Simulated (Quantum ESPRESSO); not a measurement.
# Ga2S2, 1 layer, stepped through the share of short-range exact exchange, part 2 of 3

Aim: how the results for Ga2S2, 1 layer change with the share of short-range exact exchange.

Quantum ESPRESSO 7.5; plane-wave DFT, PBE, SG15 norm-conserving pseudopotentials.

So far. Step 2 (Relaxing cell and ions of the reference):  The last row is no step: it is a fresh SCF in the final cell with a new plane-wave basis, -2 meV from the row before.

### 3. Ground state, 0

The self-consistent run of this member.

Level of this step: plane-wave DFT, PBE, SG15 norm-conserving pseudopotentials (Quantum ESPRESSO 7.5).

m0.scf.in

```
&control
  prefix = 'm0.scf'
  outdir = './out'
  pseudo_dir = './pseudo'
  calculation = 'scf'
  tprnfor = .true.
/
&system
  ibrav = 0
  nat = 4
  ntyp = 2
  ecutwfc = 60
  ecutrho = 240
  occupations = 'fixed'
  nbnd = 22
/
&electrons
  conv_thr = 1e-08
  mixing_beta = 0.6
  electron_maxstep = 120
/
ATOMIC_SPECIES
  S   32.0600  S_ONCV_PBE-1.2.upf
  Ga  69.7230  Ga_ONCV_PBE-1.2.upf
CELL_PARAMETERS angstrom
  3.62363942800000 0.00000000000000 0.00000000000000
  -1.81181971400000 3.13816379900000 0.00000000000000
  0.00000000000000 0.00000000000000 19.43875161000000
ATOMIC_POSITIONS crystal
  S   0.333333333300 0.666666666700 0.380485832200
  Ga  0.000000000000 0.000000000000 0.436426763900
  Ga  0.000000000000 0.000000000000 0.563573236100
  S   0.333333333300 0.666666666700 0.619514167800
K_POINTS automatic
  9 9 1 0 0 0
```

Started as:

```console
OMP_NUM_THREADS=1 mpirun -n 4 pw.x -nk 4 -in m0.scf.in > m0.scf.out
```

The program printed:

```text
[banner, memory and clock lines left out]
Program PWSCF v.7.5 starts
[citation notice left out]

[...]
Message from routine setup:
[...]
bravais-lattice index     =            0
     lattice parameter (alat)  =       6.8477  a.u.
     unit-cell volume          =    1491.7140 (a.u.)^3
     number of atoms/cell      =            4
     number of atomic types    =            2
     number of electrons       =        38.00
     number of Kohn-Sham states=           22
     kinetic-energy cutoff     =      60.0000  Ry
     charge density cutoff     =     240.0000  Ry
     scf convergence threshold =      1.0E-08
     mixing beta               =       0.6000
     number of iterations used =            8  plain     mixing
     Exchange-correlation= PBE
                           (   1   4   3   4   0   0   0)

[...]
PseudoPot. # 1 for S  read from file:
     ./pseudo/S_ONCV_PBE-1.2.upf
     Pseudo is Norm-conserving, Zval =  6.0
     Generated using ONCVPSP code by D. R. Hamann
     Using radial grid of  602 points,  4 beta functions with:
                l(1) =   0
                l(2) =   0
                l(3) =   1
                l(4) =   1

     PseudoPot. # 2 for Ga read from file:
     ./pseudo/Ga_ONCV_PBE-1.2.upf
     Pseudo is Norm-conserving, Zval = 13.0
     Generated using ONCVPSP code by D. R. Hamann
     Using radial grid of  602 points,  6 beta functions with:
                l(1) =   0
                l(2) =   0
                l(3) =   1
                l(4) =   1
                l(5) =   2
                l(6) =   2

     atomic species   valence    mass     pseudopotential
     S                 6.00    32.06000     S ( 1.00)
     Ga               13.00    69.72300     Ga( 1.00)

     12 Sym. Ops. (no inversion) found

[...]
number of k points=    12
[...]
Dense  grid:    93577 G-vectors     FFT dimensions: (  36,  36, 192)

     Initial potential from superposition of free atoms

     starting charge      37.8276, renormalised to      38.0000

     negative rho (up, down):  1.711E-03 0.000E+00
     Starting wfcs are random

     per-process dynamical memory:    67.7 Mb

     Self-consistent Calculation

     iteration #  1     ecut=    60.00 Ry     beta= 0.60
     Davidson diagonalization with overlap
     ethr =  1.00E-02,  avg # of iterations = 17.1

     Threshold (ethr) on eigenvalues was too large:
     Diagonalizing with lowered threshold

     Davidson diagonalization with overlap
     ethr =  5.33E-04,  avg # of iterations =  2.0

     negative rho (up, down):  4.970E-04 0.000E+00

     total energy              =    -303.60443743 Ry
     estimated scf accuracy    <       0.19356808 Ry

     iteration #  2     ecut=    60.00 Ry     beta= 0.60
[...]
negative rho (up, down):  3.329E-04 0.000E+00

[...]
total energy              =    -303.62370661 Ry
     estimated scf accuracy    <       0.21679986 Ry

     iteration #  3     ecut=    60.00 Ry     beta= 0.60
[...]
negative rho (up, down):  1.460E-04 0.000E+00

[...]
total energy              =    -303.67220685 Ry
     estimated scf accuracy    <       0.02027621 Ry

     iteration #  4     ecut=    60.00 Ry     beta= 0.60
[...]
negative rho (up, down):  8.145E-06 0.000E+00

[...]
total energy              =    -303.67505375 Ry
     estimated scf accuracy    <       0.00103628 Ry

     iteration #  5     ecut=    60.00 Ry     beta= 0.60
[...]
negative rho (up, down):  5.415E-07 0.000E+00

[...]
total energy              =    -303.67528373 Ry
     estimated scf accuracy    <       0.00029835 Ry

     iteration #  6     ecut=    60.00 Ry     beta= 0.60
[...]
negative rho (up, down):  8.943E-08 0.000E+00

[...]
total energy              =    -303.67530886 Ry
     estimated scf accuracy    <       0.00002554 Ry

     iteration #  7     ecut=    60.00 Ry     beta= 0.60
[...]
total energy              =    -303.67531550 Ry
     estimated scf accuracy    <       0.00000140 Ry

     iteration #  8     ecut=    60.00 Ry     beta= 0.60
[...]
total energy              =    -303.67531598 Ry
     estimated scf accuracy    <       0.00000008 Ry

     iteration #  9     ecut=    60.00 Ry     beta= 0.60
[...]
total energy              =    -303.67531600 Ry
     estimated scf accuracy    <       0.00000004 Ry

     iteration # 10     ecut=    60.00 Ry     beta= 0.60
[...]
End of self-consistent calculation

          k = 0.0000 0.0000 0.0000 ( 11845 PWs)   bands (ev):

   -15.6493 -15.5216 -15.5216 -15.4651 -15.4651 -15.4442 -15.4442 -15.3761
   -15.3079 -15.3079 -14.6454 -14.3668  -7.3181  -4.6424  -2.2637  -2.2637
    -2.1689  -2.1689  -1.4862   1.0304   2.1362   3.9328

          k = 0.0000 0.1283 0.0000 ( 11767 PWs)   bands (ev):

   -15.6566 -15.5515 -15.5252 -15.5187 -15.4578 -15.4472 -15.4405 -15.3536
   -15.3086 -15.2900 -14.4860 -14.2279  -7.2380  -4.6553  -3.0543  -2.9067
    -2.4492  -2.3333  -1.3967   1.6422   2.6555   3.4935

[...]
highest occupied, lowest unoccupied level (ev):    -1.3886    1.0304

!    total energy              =    -303.67531600 Ry
     estimated scf accuracy    <          1.1E-09 Ry

     The total energy is the sum of the following terms:
     one-electron contribution =   -1460.89332229 Ry
     hartree contribution      =     744.12762770 Ry
     xc contribution           =     -45.10253746 Ry
     ewald contribution        =     458.19291604 Ry

     convergence has been achieved in  10 iterations

     Forces acting on atoms (cartesian axes, Ry/au):

     atom    1 type  1   force =     0.00000000    0.00000000   -0.00049724
     atom    2 type  2   force =    -0.00000000    0.00000000   -0.00313185
     atom    3 type  2   force =     0.00000000   -0.00000000    0.00313185
     atom    4 type  1   force =     0.00000000   -0.00000000    0.00049724

     Total force =     0.004485     Total SCF correction =     0.000192

[...]
```

Run time: 22 s. Hardware: 4 MPI ranks of Arm Neoverse V1, shared host; peak memory 0.5 GiB.

This step gave:

- free energy: -4131.7132 eV
- valence top, on the run's zero: -1.389 eV
- conduction bottom, on the run's zero: 1.030 eV
- gap by band count: 2.419 eV

### 4. Electrostatic potential, 0

plot_num = 11 writes the bare and Hartree potential, from which vacuum levels or, in a crystal, the mean potential are read.

m0.pot.in

```
&inputpp
  prefix = 'm0.scf'
  outdir = './out'
  filplot = 'm0.pot.dat'
  plot_num = 11
/
```

Started as:

```console
OMP_NUM_THREADS=1 mpirun -n 4 pp.x -in m0.pot.in > m0.pot.out
```

The program printed:

```text
[banner, memory and clock lines left out]
Program POST-PROC v.7.5 starts

          URL

     ./out/m0.scf.save/

     IMPORTANT: XC functional enforced from input :
     Exchange-correlation= PBE
                           (   1   4   3   4   0   0   0)
     Any further DFT definition will be discarded
     Please, verify this is what you really want

     Calling punch_plot, plot_num =  11
     Writing data to file  m0.pot.dat
     Message from routine chdens:
     namelist plot not found or invalid, exiting
```

The job ended after 0.75 s (4 MPI ranks; peak memory 0.09 GiB).

This step gave:

```
potential in the middle of the vacuum, over the valence top : 6.259 eV
```

Electrostatic potential energy of an electron; zero at the highest filled level of the SCF mesh. Potential energy, planar mean against z:

| z (Å) | potential energy, planar mean (eV) |
| --- | --- |
| 0 | 6.26 |
| 1 | 6.26 |
| 2 | 6.26 |
| 3 | 6.26 |
| 4 | 6.26 |
| 5 | 6.23 |
| 6 | 5.72 |
| 7 | -4.77 |
| 8 | -6.70 |
| 9 | -1.90 |
| 10 | 2.10 |
| 11 | -6.33 |
| 12 | -17.4 |
| 13 | 4.13 |
| 14 | 6.16 |
| 15 | 6.25 |
| 16 | 6.26 |
| 17 | 6.26 |
| 18 | 6.26 |
| 19 | 6.26 |

### 5. SCF with pw.x, 0.1

Level of this step: plane-wave DFT, screened hybrid with 0.1 exact exchange, SG15 norm-conserving pseudopotentials (Quantum ESPRESSO 7.5). input_dft overrides the functional of the files.

m1.scf.in, as its differences from the input of step 3:

```diff
@@ -1,3 +1,3 @@
 &control
-  prefix = 'm0.scf'
+  prefix = 'm1.scf'
   outdir = './out'
@@ -15,2 +15,8 @@
   nbnd = 22
+  input_dft = 'hse'
+  exx_fraction = 0.1
+  nqx1 = 3
+  nqx2 = 3
+  nqx3 = 1
+  ecutfock = 60
 /
```

Started as:

```console
OMP_NUM_THREADS=1 mpirun -n 4 pw.x -nk 4 -in m1.scf.in > m1.scf.out
```

The program printed:

```text
[banner, memory and clock lines left out]
Program PWSCF v.7.5 starts
[...]
Message from routine setup:
[...]
number of electrons       =        38.00
     number of Kohn-Sham states=           22
     kinetic-energy cutoff     =      60.0000  Ry
     charge density cutoff     =     240.0000  Ry
[...]
number of k points=    12
[...]
Dense  grid:    93577 G-vectors     FFT dimensions: (  36,  36, 192)
[...]
negative rho (up, down):  1.711E-03 0.000E+00
     Starting wfcs are random
[...]
negative rho (up, down):  4.970E-04 0.000E+00
[...]
estimated scf accuracy    <       0.19356808 Ry
[...]
negative rho (up, down):  3.329E-04 0.000E+00
[...]
estimated scf accuracy    <       0.21679986 Ry
[...]
negative rho (up, down):  1.460E-04 0.000E+00
[...]
estimated scf accuracy    <       0.02027621 Ry
[...]
negative rho (up, down):  8.145E-06 0.000E+00
[...]
estimated scf accuracy    <       0.00103628 Ry
[...]
negative rho (up, down):  5.415E-07 0.000E+00
[...]
estimated scf accuracy    <       0.00029835 Ry
[...]
negative rho (up, down):  8.943E-08 0.000E+00
[...]
estimated scf accuracy    <       0.00002554 Ry
[...]
estimated scf accuracy    <       0.00000140 Ry
[...]
estimated scf accuracy    <       0.00000008 Ry
[...]
estimated scf accuracy    <       0.00000004 Ry
[...]
highest occupied, lowest unoccupied level (ev):    -1.3886    1.0304
!    total energy              =    -303.67531600 Ry
     estimated scf accuracy    <          1.1E-09 Ry
     convergence has been achieved in  10 iterations
[...]
estimated scf accuracy    <       0.00101692 Ry
[...]
estimated scf accuracy    <       0.00007413 Ry
[...]
estimated scf accuracy    <       0.00007975 Ry
[...]
estimated scf accuracy    <       0.00000096 Ry
[...]
estimated scf accuracy    <       0.00000025 Ry
[...]
highest occupied, lowest unoccupied level (ev):    -1.6233    1.1654
!    total energy              =    -302.97690351 Ry
     estimated scf accuracy    <          6.7E-09 Ry
     convergence has been achieved in   6 iterations
[...]
estimated scf accuracy    <       0.00000199 Ry
[...]
estimated scf accuracy    <       0.00000148 Ry
[...]
estimated scf accuracy    <       0.00000018 Ry
[...]
highest occupied, lowest unoccupied level (ev):    -1.6257    1.1704
!    total energy              =    -302.97696824 Ry
     estimated scf accuracy    <          4.3E-09 Ry
     convergence has been achieved in   4 iterations
[...]
estimated scf accuracy    <       0.00000002 Ry
[...]
estimated scf accuracy    <       0.00000003 Ry
[...]
highest occupied, lowest unoccupied level (ev):    -1.6258    1.1708
!    total energy              =    -302.97696864 Ry
     estimated scf accuracy    <          5.2E-10 Ry
     convergence has been achieved in   3 iterations
[...]
!!   total energy              =    -302.97696865 Ry
[...]
Total force =     0.010410     Total SCF correction =     0.000094
[...]
```

Wall time 98 s (4 MPI ranks); peak memory 4.4 GiB; 6.5 min of CPU time.

This step gave:

* free energy: -4122.2117 eV
* valence top, on the run's zero: -1.626 eV
* conduction bottom, on the run's zero: 1.171 eV
* gap by band count: 2.797 eV

### 6. SCF with pw.x, 0.3

Level of this step: plane-wave DFT, screened hybrid with 0.3 exact exchange, SG15 norm-conserving pseudopotentials (Quantum ESPRESSO 7.5). input_dft overrides the functional of the files.

m5.scf.in, as its differences from the input of step 5:

```diff
@@ -1,3 +1,3 @@
 &control
-  prefix = 'm1.scf'
+  prefix = 'm5.scf'
   outdir = './out'
@@ -16,3 +16,3 @@
   input_dft = 'hse'
-  exx_fraction = 0.1
+  exx_fraction = 0.3
   nqx1 = 3
```

Started as:

```console
OMP_NUM_THREADS=1 mpirun -n 4 pw.x -nk 4 -in m5.scf.in > m5.scf.out
```

The program printed:

```text
[banner, memory and clock lines left out]
Program PWSCF v.7.5 starts
[...]
Message from routine setup:
[...]
number of electrons       =        38.00
     number of Kohn-Sham states=           22
     kinetic-energy cutoff     =      60.0000  Ry
     charge density cutoff     =     240.0000  Ry
[...]
number of k points=    12
[...]
Dense  grid:    93577 G-vectors     FFT dimensions: (  36,  36, 192)
[...]
negative rho (up, down):  1.711E-03 0.000E+00
     Starting wfcs are random
[...]
negative rho (up, down):  4.970E-04 0.000E+00
[...]
estimated scf accuracy    <       0.19356808 Ry
[...]
negative rho (up, down):  3.329E-04 0.000E+00
[...]
estimated scf accuracy    <       0.21679986 Ry
[...]
negative rho (up, down):  1.460E-04 0.000E+00
[...]
estimated scf accuracy    <       0.02027621 Ry
[...]
negative rho (up, down):  8.145E-06 0.000E+00
[...]
estimated scf accuracy    <       0.00103628 Ry
[...]
negative rho (up, down):  5.415E-07 0.000E+00
[...]
estimated scf accuracy    <       0.00029835 Ry
[...]
negative rho (up, down):  8.943E-08 0.000E+00
[...]
estimated scf accuracy    <       0.00002554 Ry
[...]
estimated scf accuracy    <       0.00000140 Ry
[...]
estimated scf accuracy    <       0.00000008 Ry
[...]
estimated scf accuracy    <       0.00000004 Ry
[...]
highest occupied, lowest unoccupied level (ev):    -1.3886    1.0304
!    total energy              =    -303.67531600 Ry
     estimated scf accuracy    <          1.1E-09 Ry
     convergence has been achieved in  10 iterations
[...]
estimated scf accuracy    <       0.00801209 Ry
[...]
estimated scf accuracy    <       0.00038707 Ry
[...]
estimated scf accuracy    <       0.00029407 Ry
[...]
estimated scf accuracy    <       0.00000644 Ry
[...]
estimated scf accuracy    <       0.00000030 Ry
[...]
estimated scf accuracy    <       0.00000003 Ry
[...]
highest occupied, lowest unoccupied level (ev):    -2.0832    1.4059
!    total energy              =    -301.58715591 Ry
     estimated scf accuracy    <          8.4E-10 Ry
     convergence has been achieved in   7 iterations
[...]
estimated scf accuracy    <       0.00009280 Ry
[...]
estimated scf accuracy    <       0.00002773 Ry
[...]
estimated scf accuracy    <       0.00000918 Ry
[...]
estimated scf accuracy    <       0.00000008 Ry
[...]
estimated scf accuracy    <       0.00000004 Ry
[...]
highest occupied, lowest unoccupied level (ev):    -2.1017    1.4342
!    total energy              =    -301.58862182 Ry
     estimated scf accuracy    <          3.5E-10 Ry
     convergence has been achieved in   6 iterations
[...]
estimated scf accuracy    <       0.00000353 Ry
[...]
estimated scf accuracy    <       0.00000213 Ry
[...]
estimated scf accuracy    <       0.00000023 Ry
[...]
highest occupied, lowest unoccupied level (ev):    -2.1050    1.4398
!    total energy              =    -301.58867484 Ry
     estimated scf accuracy    <          4.4E-09 Ry
     convergence has been achieved in   4 iterations
[...]
estimated scf accuracy    <       0.00000016 Ry
[...]
estimated scf accuracy    <       0.00000003 Ry
[...]
estimated scf accuracy    <       0.00000002 Ry
[...]
highest occupied, lowest unoccupied level (ev):    -2.1059    1.4410
!    total energy              =    -301.58867814 Ry
     estimated scf accuracy    <          1.1E-10 Ry
     convergence has been achieved in   4 iterations
[...]
estimated scf accuracy    <       0.00000001 Ry
[...]
highest occupied, lowest unoccupied level (ev):    -2.1062    1.4413
!    total energy              =    -301.58867836 Ry
     estimated scf accuracy    <          5.3E-09 Ry
     convergence has been achieved in   2 iterations
[...]
!!   total energy              =    -301.58867837 Ry
[...]
Total force =     0.030837     Total SCF correction =     0.000474
[...]
```

Wall time 2.4 min (4 MPI ranks); peak memory 4.4 GiB; 9.4 min of CPU time.

Numbers from this step:

| Item | Value |
| --- | --- |
| free energy | -4103.3230 eV |
| valence top, on the run's zero | -2.106 eV |
| conduction bottom, on the run's zero | 1.441 eV |
| gap by band count | 3.547 eV |

(Part 2 of 3 ends here.)

[Logs are printed without paths, hosts, clocks, repeated set-up lines and the standing remarks that a program may print on its own settings, such as how far it seeks lower states.]

[Hosts, paths, dates, database ids (printed as entryN), source tags and the programs' standing remarks are cut or masked in the printed files.]

[Maps of the electrostatic potential energy from the unnamed code leave out the sawtooth potential of an applied field or a dipole correction, so their vacuum need not be flat; planar profiles and work functions include it.]
